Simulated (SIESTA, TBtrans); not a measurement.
# Transport through 9 layers of MgO(001) between ordered CoFe, Fe at both faces (100) leads (relaxed at zero bias, lead layers held)

A study of how the conductance of 9 layers of MgO(001) between ordered CoFe, Fe at both faces (100) leads (relaxed at zero bias, lead layers held) changes with the level of theory. The current runs along the third cell vector; the first and last atoms are layers of the leads.

Main program and level: SIESTA 5.4.2 and TBtrans 5.4.2; PBE, numerical atomic orbitals (DZP), PseudoDojo norm-conserving files converted to PSML; other levels are named step by step, in the first sound run; inputs show where later runs differ.

### Step 1. The starting structure

The cell holds 35 atoms: 8 Co, 9 Fe, 9 O and 9 Mg. Its edges and angles: a = 2.857 Å, b = 2.857 Å, c = 44.596 Å, α = 90.0°, β = 90.0°, γ = 90.0°. Regions: left electrode layer, 6 atoms (3 Co and 3 Fe); scattering region, 23 atoms (2 Co, 3 Fe, 9 O and 9 Mg); right electrode layer, 6 atoms (3 Co and 3 Fe). The structure's axis is c.

### Step 2. Relaxation with the leads held

Contact distances set the coupling to the leads, so they are relaxed before any transport step; the lead layers are held so that they stay copies of the electrode cell.

The input, RELAX.fdf:

```
SystemLabel RELAX
NumberOfAtoms 35
NumberOfSpecies 4
%block ChemicalSpeciesLabel
  1 27 Co
  2 26 Fe
  3 8 O
  4 12 Mg
%endblock ChemicalSpeciesLabel
LatticeConstant 1.0 Ang
%block LatticeVectors
  2.857000 0.000000 0.000000
  0.000000 2.857000 0.000000
  0.000000 0.000000 44.596000
%endblock LatticeVectors
AtomicCoordinatesFormat Ang
%block AtomicCoordinatesAndAtomicSpecies
  0.000000 0.000000 0.714250 1
  1.428500 1.428500 2.142750 2
  0.000000 0.000000 3.571250 1
  1.428500 1.428500 4.999750 2
  0.000000 0.000000 6.428250 1
  1.428500 1.428500 7.856750 2
  0.000000 0.000000 9.285250 1
  1.428500 1.428500 10.713750 2
  1.428500 1.428500 12.863750 3
  0.000000 0.000000 12.863750 4
  0.000000 0.000000 15.043750 3
  1.428500 1.428500 15.043750 4
  1.428500 1.428500 17.223750 3
  0.000000 0.000000 17.223750 4
  0.000000 0.000000 19.403750 3
  1.428500 1.428500 19.403750 4
  1.428500 1.428500 21.583750 3
  0.000000 0.000000 21.583750 4
  0.000000 0.000000 23.763750 3
  1.428500 1.428500 23.763750 4
  1.428500 1.428500 25.943750 3
  0.000000 0.000000 25.943750 4
  0.000000 0.000000 28.123750 3
  1.428500 1.428500 28.123750 4
  1.428500 1.428500 30.303750 3
  0.000000 0.000000 30.303750 4
  1.428500 1.428500 32.453750 2
  0.000000 0.000000 33.882250 1
  1.428500 1.428500 35.310750 2
  0.000000 0.000000 36.739250 1
  1.428500 1.428500 38.167750 2
  0.000000 0.000000 39.596250 1
  1.428500 1.428500 41.024750 2
  0.000000 0.000000 42.453250 1
  1.428500 1.428500 43.881750 2
%endblock AtomicCoordinatesAndAtomicSpecies
%block DM.InitSpin
  1 1.80
  2 2.60
  3 1.80
  4 2.60
  5 1.80
  6 2.60
  7 1.80
  8 2.60
  27 2.60
  28 1.80
  29 2.60
  30 1.80
  31 2.60
  32 1.80
  33 2.60
  34 1.80
  35 2.60
%endblock DM.InitSpin
XC.Functional GGA
XC.Authors PBE
PAO.BasisSize DZP
PAO.EnergyShift 0.01 Ry
PAO.SplitNorm 0.15
Mesh.Cutoff 200 Ry
ElectronicTemperature 1200 K
Spin polarized
MaxSCFIterations 100
SCF.MustConverge false
SCF.DM.Tolerance 0.001
SCF.H.Tolerance 0.01 eV
SCF.Mixer.Method Pulay
SCF.Mixer.Weight 0.1
SCF.Mixer.History 8
WriteMullikenPop 1
%block kgrid.MonkhorstPack
  4 0 0 0.0
  0 4 0 0.0
  0 0 1 0.0
%endblock kgrid.MonkhorstPack
Diag.ParallelOverK true
MD.TypeOfRun Broyden
MD.Steps 14
MD.MaxForceTol 0.1 eV/Ang
MD.MaxDispl 0.15 Ang
Geometry.Must.Converge false
WriteForces true
WriteMDXmol true
%block Geometry.Constraints
  atom [1 -- 6]
  atom [30 -- 35]
%endblock Geometry.Constraints
```

Run with:

```bash
$ OMP_NUM_THREADS=1 mpirun -n 4 siesta RELAX.fdf > relax.out
```

Log:

```text
[set-up: chosen lines alone; mixer, timer, moment and ruler lines and repeats of a warning are left out throughout]
                           *  WELCOME TO SIESTA  *
reinit: Reading from file RELAX.fdf
reinit: System Label: RELAX
Semicore shell(s) with  8 electrons included in the valence for Co
Semicore shell(s) with  8 electrons included in the valence for Fe
Semicore shell(s) with  8 electrons included in the valence for Mg
%block PAO.Basis                 # Define Basis set
# WARNING: This information might be incomplete!
Co                    5                    # Species label, number of l-shells
 n=3   0   1                         # n, l, Nzeta
   2.290
   1.000
 n=4   0   2                         # n, l, Nzeta
   6.393      4.640
   1.000      1.000
 n=3   1   1                         # n, l, Nzeta
   2.537
   1.000
 n=4   1   1                         # n, l, Nzeta
   6.393
   1.000
 n=3   2   2                         # n, l, Nzeta
   3.921      2.439
   1.000      1.000
Fe                    5                    # Species label, number of l-shells
 n=3   0   1                         # n, l, Nzeta
   2.379
   1.000
 n=4   0   2                         # n, l, Nzeta
   6.575      4.796
   1.000      1.000
 n=3   1   1                         # n, l, Nzeta
   2.635
   1.000
 n=4   1   1                         # n, l, Nzeta
   6.575
   1.000
 n=3   2   2                         # n, l, Nzeta
   4.098      2.575
   1.000      1.000
O                     2                    # Species label, number of l-shells
 n=2   0   2                         # n, l, Nzeta
   3.532      2.299
   1.000      1.000
 n=2   1   2 P   1                   # n, l, Nzeta, Polarization, NzetaPol
   4.300      2.782
   1.000      1.000
Mg                    4                    # Species label, number of l-shells
 n=2   0   1                         # n, l, Nzeta
   2.332
   1.000
 n=3   0   2                         # n, l, Nzeta
   7.124      5.248
   1.000      1.000
 n=2   1   1                         # n, l, Nzeta
   2.593
   1.000
 n=3   1   1                         # n, l, Nzeta
   7.124
   1.000
%endblock PAO.Basis
siesta: System type = bulk
initatomlists: Number of atoms, orbitals, and projectors:     35   521   495
redata: Spin configuration                          = collinear
redata: Mesh Cutoff                                 =   200.0000 Ry
redata: Max. number of SCF Iter                     =      100
Total number of electrons:   424.000000
siesta: k-grid: Number of k-points = 11
  [ 1 -- 6 ]
  [ 30 -- 35 ]
                        Begin Broyden opt. move =      0
Attempting to read DM from file... Failed...
InitMesh: MESH = 30 x 30 x 384 = 345600
InitMesh: Mesh cutoff (required, used) =   200.000   204.914 Ry
[...]
iscf     Eharris(eV)        E_KS(eV)     FreeEng(eV)     dDmax    Ef(eV) dHmax(eV)
   scf:    1   -82107.157564   -82464.456634   -82465.066717  0.625871 -1.801947 94.019500
   scf:    2    51747.827908   -38833.375395   -38834.390600  1.026626 -4.649576**********
   scf:    3   -77139.172766   -82343.364623   -82344.134856  1.081219 -2.506416170.878399
   scf:    4   -82478.190631   -82559.054824   -82559.627847  0.264300 -2.391227 41.056913
   scf:    5   -81791.604636   -82327.742161   -82328.287662  0.320920 -2.529127178.670631
   scf:    6   -82459.142165   -82530.907473   -82531.380476  0.331865 -2.766937 69.802942
   scf:    7   -82571.840518   -82590.135627   -82590.613528  0.257363 -3.002707 19.911993
   scf:    8   -82590.875110   -82594.307351   -82594.805614  0.074005 -3.212633 24.415276
   scf:    9   -82593.222110   -82596.838000   -82597.345481  0.075302 -3.281455 20.462628
   scf:   10   -82600.497244   -82600.253666   -82600.777170  0.047930 -3.397843 13.463816
   scf:   11   -82603.658969   -82602.897017   -82603.450226  0.034365 -3.560457  7.620539
   scf:   12   -82603.614501   -82603.497174   -82604.030475  0.018307 -3.572913  4.440869
[... 158 or more further cycles, with the geometry moves between them ...]
   scf:   10   -82604.282202   -82604.286443   -82604.695370  0.003136 -4.027114  0.874531
   scf:   11   -82604.238533   -82604.276460   -82604.686413  0.007421 -3.989499  1.365853
   scf:   12   -82604.187636   -82604.248208   -82604.658157  0.005012 -3.987009  1.977136
   scf:   13   -82604.297768   -82604.292551   -82604.701945  0.004222 -3.978671  0.234412
   scf:   14   -82604.261816   -82604.284111   -82604.692794  0.005177 -3.968127  0.962182
   scf:   15   -82604.286656   -82604.292587   -82604.701798  0.004432 -3.969745  0.289241
   scf:   16   -82604.271177   -82604.287662   -82604.696220  0.003614 -3.964497  0.684592
   scf:   17   -82604.295643   -82604.293952   -82604.702665  0.002340 -3.964162  0.159953
   scf:   18   -82604.293620   -82604.294065   -82604.702882  0.000647 -3.964549  0.091245
   scf:   19   -82604.294203   -82604.294218   -82604.703008  0.000237 -3.964194  0.033975
   scf:   20   -82604.294315   -82604.294270   -82604.703017  0.000083 -3.963893  0.016673
   scf:   21   -82604.294281   -82604.294277   -82604.703020  0.000086 -3.963998  0.006034
SCF Convergence by DM+H criterion
max |DM_out - DM_in|         :     0.0000855526
max |H_out - H_in|      (eV) :     0.0060338568
SCF cycle converged after 21 iterations
[...]
siesta: E_KS(eV) =           -82604.2943
[...]
Max    0.090881    constrained
[...]
[... cut ...]
[...]
outcoor: Relaxed atomic coordinates (Ang):
[...]
siesta: Final energy (eV):
siesta:  Band Struct. =  -15213.402091
siesta:       Kinetic =   39996.417829
siesta:       Hartree =  113761.059662
siesta:         Edftu =       0.000000
siesta:       Eso     =       0.000000
siesta:    Ext. field =       0.000000
siesta:         Exch. =  -12774.808815
siesta:         Corr. =    -687.679498
siesta:     Bulk bias =       0.000000
siesta:   Exch.-corr. =  -13462.488313
siesta:  Ion-electron = -270065.829619
siesta:       Ion-ion =   47166.546163
siesta:       Ekinion =       0.000000
siesta: D3 dispersion =       0.000000
siesta:         Total =  -82604.294277
siesta:         Fermi =      -3.963998
[...]
WARNING: BASIS_ENTHALPY and BASIS_HARRIS_ENTHALPY files are deprecated. They will be removed in future releases.
[...]
Job completed
Job completed
```

The job ended after 13 min (4 MPI ranks of Arm Neoverse V2, shared host; peak memory 1.3 GiB).

The steps of the relaxation:

```
step  energy less that of the first step (eV)
   1                                   0.0000
   2                                  -0.0561
   3                                  -0.0957
   4                                  -0.1056
   5                                  -0.1076
```

The atoms that moved most (Å):

```
atom     dx     dy      dz  length
Fe27  0.000  0.000   0.083   0.083
 Fe8  0.000  0.000  -0.080   0.080
  O9  0.000  0.000   0.026   0.026
 O25  0.000  0.000  -0.025   0.025
Mg10  0.000  0.000  -0.023   0.023
Mg26  0.000  0.000   0.018   0.018
Mg24  0.000  0.000  -0.016   0.016
Mg12  0.000  0.000   0.014   0.014
```

Final coordinates:

```xyz
35
Lattice="2.8570 0.0000 0.0000 0.0000 2.8570 0.0000 0.0000 0.0000 44.5960" Properties=species:S:1:pos:R:3 pbc="T T T"
Co    0.0000    0.0000    0.7143
Fe    1.4285    1.4285    2.1428
Co    0.0000    0.0000    3.5713
Fe    1.4285    1.4285    4.9998
Co    0.0000    0.0000    6.4283
Fe    1.4285    1.4285    7.8568
Co    0.0000    0.0000    9.2967
Fe    1.4285    1.4285   10.6342
O     1.4285    1.4285   12.8900
Mg    0.0000    0.0000   12.8409
O     0.0000    0.0000   15.0470
Mg    1.4285    1.4285   15.0581
O     1.4285    1.4285   17.2209
Mg    0.0000    0.0000   17.2116
O     0.0000    0.0000   19.4015
Mg    1.4285    1.4285   19.3989
O     1.4285    1.4285   21.5896
Mg    0.0000    0.0000   21.5917
O     0.0000    0.0000   23.7684
Mg    1.4285    1.4285   23.7721
O     1.4285    1.4285   25.9396
Mg    0.0000    0.0000   25.9343
O     0.0000    0.0000   28.1172
Mg    1.4285    1.4285   28.1080
O     1.4285    1.4285   30.2784
Mg    0.0000    0.0000   30.3221
Fe    1.4285    1.4285   32.5369
Co    0.0000    0.0000   33.8761
Fe    1.4285    1.4285   35.3208
Co    0.0000    0.0000   36.7393
Fe    1.4285    1.4285   38.1678
Co    0.0000    0.0000   39.5963
Fe    1.4285    1.4285   41.0248
Co    0.0000    0.0000   42.4533
Fe    1.4285    1.4285   43.8818
```

This step gave:

- free energy: -82604.7030 eV
- Fermi energy: -3.964 eV
- orbitals: 521
- largest force component on a free atom: 0.09088 eV/Å
- geometry steps: 6

Mulliken moment by element, in μB:

| element | atoms | mean | spread (r.m.s.) | least | largest |
| --- | --- | --- | --- | --- | --- |
| Co | 8 | 1.78 | 0.00 | 1.77 | 1.79 |
| Fe | 9 | 3.00 | 0.03 | 2.98 | 3.05 |
| O | 9 | 0.01 | 0.01 | 0.00 | 0.03 |
| Mg | 9 | -0.01 | 0.02 | -0.06 | 0.01 |

The atoms farthest from the mean of their element:

```csv
atom,"x, y, z (Å)",Mulliken moment (μB)
Fe27,"1.43, 1.43, 32.54",3.05
Fe8,"1.43, 1.43, 10.63",3.05
Mg10,"0.00, 0.00, 12.84",-0.06
Mg26,"0.00, 0.00, 30.32",-0.05
O9,"1.43, 1.43, 12.89",0.03
O25,"1.43, 1.43, 30.28",0.03
Fe35,"1.43, 1.43, 43.88",2.98
Fe29,"1.43, 1.43, 35.32",2.98
```

The path lists 5 of the run's 6 geometries; the energy of the last one is missing from the table. From the first geometry to the last the energy changes by -0.111 eV.

### Step 3. Bulk run of the lead

This step: PBE, numerical atomic orbitals (DZP), PseudoDojo norm-conserving files converted to PSML; periodic bulk run (SIESTA 5.4.2).

System of this step: principal layer of the lead. The cell holds 6 atoms: 3 Co and 3 Fe. Its edges and angles: a = 2.857 Å, b = 2.857 Å, c = 8.571 Å, α = 90.0°, β = 90.0°, γ = 90.0°. The structure's axis is c.

The half-infinite leads enter through self-energies, which come from the Hamiltonian of one bulk principal layer. This run also gives the lead's Fermi level, to which the junction is matched.

The input, ELEC.fdf:

```
SystemLabel ELEC
NumberOfAtoms 6
NumberOfSpecies 4
%block ChemicalSpeciesLabel
  1 27 Co
  2 26 Fe
  3 8 O
  4 12 Mg
%endblock ChemicalSpeciesLabel
LatticeConstant 1.0 Ang
%block LatticeVectors
  2.857000 0.000000 0.000000
  0.000000 2.857000 0.000000
  0.000000 0.000000 8.571000
%endblock LatticeVectors
AtomicCoordinatesFormat Ang
%block AtomicCoordinatesAndAtomicSpecies
  0.000000 0.000000 0.714250 1
  1.428500 1.428500 2.142750 2
  0.000000 0.000000 3.571250 1
  1.428500 1.428500 4.999750 2
  0.000000 0.000000 6.428250 1
  1.428500 1.428500 7.856750 2
%endblock AtomicCoordinatesAndAtomicSpecies
%block DM.InitSpin
  1 1.80
  2 2.60
  3 1.80
  4 2.60
  5 1.80
  6 2.60
%endblock DM.InitSpin
XC.Functional GGA
XC.Authors PBE
PAO.BasisSize DZP
PAO.EnergyShift 0.01 Ry
PAO.SplitNorm 0.15
Mesh.Cutoff 300 Ry
ElectronicTemperature 300 K
Spin polarized
MaxSCFIterations 200
SCF.MustConverge true
SCF.DM.Tolerance 0.0001
SCF.H.Tolerance 0.001 eV
SCF.Mixer.Method Pulay
SCF.Mixer.Weight 0.05
SCF.Mixer.History 10
WriteMullikenPop 1
%block kgrid.MonkhorstPack
  10 0 0 0.0
  0 10 0 0.0
  0 0 12 0.0
%endblock kgrid.MonkhorstPack
Diag.ParallelOverK true
TS.HS.Save true
TS.DE.Save true
```

Run with:

```bash
$ OMP_NUM_THREADS=1 mpirun -n 4 siesta ELEC.fdf > periodic.lead.out
```

Log:

```text
[set-up: chosen lines alone; mixer, timer, moment and ruler lines and repeats of a warning are left out throughout]
                           *  WELCOME TO SIESTA  *
reinit: Reading from file ELEC.fdf
reinit: System Label: ELEC
Semicore shell(s) with  8 electrons included in the valence for Co
Semicore shell(s) with  8 electrons included in the valence for Fe
Semicore shell(s) with  8 electrons included in the valence for Mg
%block PAO.Basis                 # Define Basis set
# WARNING: This information might be incomplete!
Co                    5                    # Species label, number of l-shells
 n=3   0   1                         # n, l, Nzeta
   2.290
   1.000
 n=4   0   2                         # n, l, Nzeta
   6.393      4.640
   1.000      1.000
 n=3   1   1                         # n, l, Nzeta
   2.537
   1.000
 n=4   1   1                         # n, l, Nzeta
   6.393
   1.000
 n=3   2   2                         # n, l, Nzeta
   3.921      2.439
   1.000      1.000
Fe                    5                    # Species label, number of l-shells
 n=3   0   1                         # n, l, Nzeta
   2.379
   1.000
 n=4   0   2                         # n, l, Nzeta
   6.575      4.796
   1.000      1.000
 n=3   1   1                         # n, l, Nzeta
   2.635
   1.000
 n=4   1   1                         # n, l, Nzeta
   6.575
   1.000
 n=3   2   2                         # n, l, Nzeta
   4.098      2.575
   1.000      1.000
O                     2                    # Species label, number of l-shells
 n=2   0   2                         # n, l, Nzeta
   3.532      2.299
   1.000      1.000
 n=2   1   2 P   1                   # n, l, Nzeta, Polarization, NzetaPol
   4.300      2.782
   1.000      1.000
Mg                    4                    # Species label, number of l-shells
 n=2   0   1                         # n, l, Nzeta
   2.332
   1.000
 n=3   0   2                         # n, l, Nzeta
   7.124      5.248
   1.000      1.000
 n=2   1   1                         # n, l, Nzeta
   2.593
   1.000
 n=3   1   1                         # n, l, Nzeta
   7.124
   1.000
%endblock PAO.Basis
siesta: System type = bulk
initatomlists: Number of atoms, orbitals, and projectors:      6   114   108
redata: Spin configuration                          = collinear
redata: Mesh Cutoff                                 =   300.0000 Ry
redata: Max. number of SCF Iter                     =      200
Total number of electrons:    99.000000
siesta: k-grid: Number of k-points = 660
Attempting to read DM from file... Failed...
InitMesh: MESH = 30 x 30 x 90 = 81000
InitMesh: Mesh cutoff (required, used) =   300.000   304.736 Ry
[...]
iscf     Eharris(eV)        E_KS(eV)     FreeEng(eV)     dDmax    Ef(eV) dHmax(eV)
   scf:    1   -22648.617837   -22699.162567   -22699.171494  0.624144 -1.592092 15.077845
   scf:    2   -22710.876692   -22705.548266   -22705.557175  0.075113 -1.923840 10.775844
   scf:    3   -22721.283929   -22714.479311   -22714.488351  0.166903 -2.760389  7.239078
   scf:    4   -22720.404790   -22719.046419   -22719.055887  0.176059 -3.902819  0.433648
   scf:    5   -22719.002016   -22719.048084   -22719.057400  0.015869 -3.839229  0.818170
   scf:    6   -22719.214407   -22719.144905   -22719.153387  0.055373 -3.778981  0.276271
   scf:    7   -22719.153222   -22719.151033   -22719.159501  0.002804 -3.784052  0.080450
   scf:    8   -22719.129988   -22719.144880   -22719.153116  0.007463 -3.772074  0.305983
   scf:    9   -22719.145404   -22719.152385   -22719.160588  0.004854 -3.786022  0.110409
   scf:   10   -22719.153694   -22719.153527   -22719.161760  0.001749 -3.782825  0.006376
   scf:   11   -22719.153727   -22719.153617   -22719.161791  0.001178 -3.779878  0.005280
   scf:   12   -22719.153602   -22719.153612   -22719.161794  0.000246 -3.779827  0.004462
   scf:   13   -22719.153617   -22719.153614   -22719.161793  0.000091 -3.779852  0.004692
   scf:   14   -22719.153615   -22719.153615   -22719.161795  0.000041 -3.780135  0.001106
   scf:   15   -22719.153617   -22719.153616   -22719.161795  0.000021 -3.780087  0.000260
SCF Convergence by DM+H criterion
max |DM_out - DM_in|         :     0.0000208218
max |H_out - H_in|      (eV) :     0.0002597290
SCF cycle converged after 15 iterations
[...]
siesta: E_KS(eV) =           -22719.1536
[...]
Max    0.000000    constrained
[...]
siesta: Final energy (eV):
siesta:  Band Struct. =   -3644.181277
siesta:       Kinetic =   10247.347663
siesta:       Hartree =    5730.876837
siesta:         Edftu =       0.000000
siesta:       Eso     =       0.000000
siesta:    Ext. field =       0.000000
siesta:         Exch. =   -3558.206454
siesta:         Corr. =    -183.475102
siesta:     Bulk bias =       0.000000
siesta:   Exch.-corr. =   -3741.681556
siesta:  Ion-electron =  -22177.981966
siesta:       Ion-ion =  -12777.714595
siesta:       Ekinion =       0.000000
siesta: D3 dispersion =       0.000000
siesta:         Total =  -22719.153616
siesta:         Fermi =      -3.780087
[...]
WARNING: BASIS_ENTHALPY and BASIS_HARRIS_ENTHALPY files are deprecated. They will be removed in future releases.
[...]
Mulliken Atomic Populations:
Atom #   charge [q] valence [e]      Sz [e]  Species
     1    -0.008506   17.008506    1.734920  Co
     2     0.008506   15.991494    2.919109  Fe
     3    -0.008506   17.008506    1.734920  Co
     4     0.008506   15.991494    2.919109  Fe
     5    -0.008506   17.008506    1.734920  Co
     6     0.008506   15.991494    2.919109  Fe
-------------------------------------------
 Total     0.000000               13.962087
[...]
Job completed
Job completed
```

It took 60 s on 4 MPI ranks; peak memory 0.83 GiB.

This step gave:

```yaml
free_energy: -22719.1618 eV
fermi_energy: -3.780 eV
orbitals: 114
largest_coupling_past_the_next_principal_layer: 0 eV
```

Mulliken moment by atom:

```csv
atom,Mulliken moment (μB)
Co1,1.74
Fe2,2.92
Co3,1.74
Fe4,2.92
Co5,1.74
Fe6,2.92
```

SIESTA lists orbital radii in bohr. The longest on the lead's atoms, 6.58 bohr, is 3.48 Å, so two such orbitals overlap up to 6.96 Å; the nearest atoms of layers two apart are 10.20 Å apart. The projectors of the pseudopotentials let the Hamiltonian reach a little farther than the overlap.

A principal layer may touch only the next one. The stored Hamiltonian has no element past the next layer.

(Part 1 of 4 ends here.)

[Logs are printed without paths, hosts, clocks, repeated set-up lines and the standing remarks that a program may print on its own settings, such as how far it seeks lower states.]

[Hosts, paths, dates, database ids (printed as entryN), source tags and the programs' standing remarks are cut or masked in the printed files.]

[The hand estimate by Mott's formula is printed only where it lies within 25 % of the full integral.]
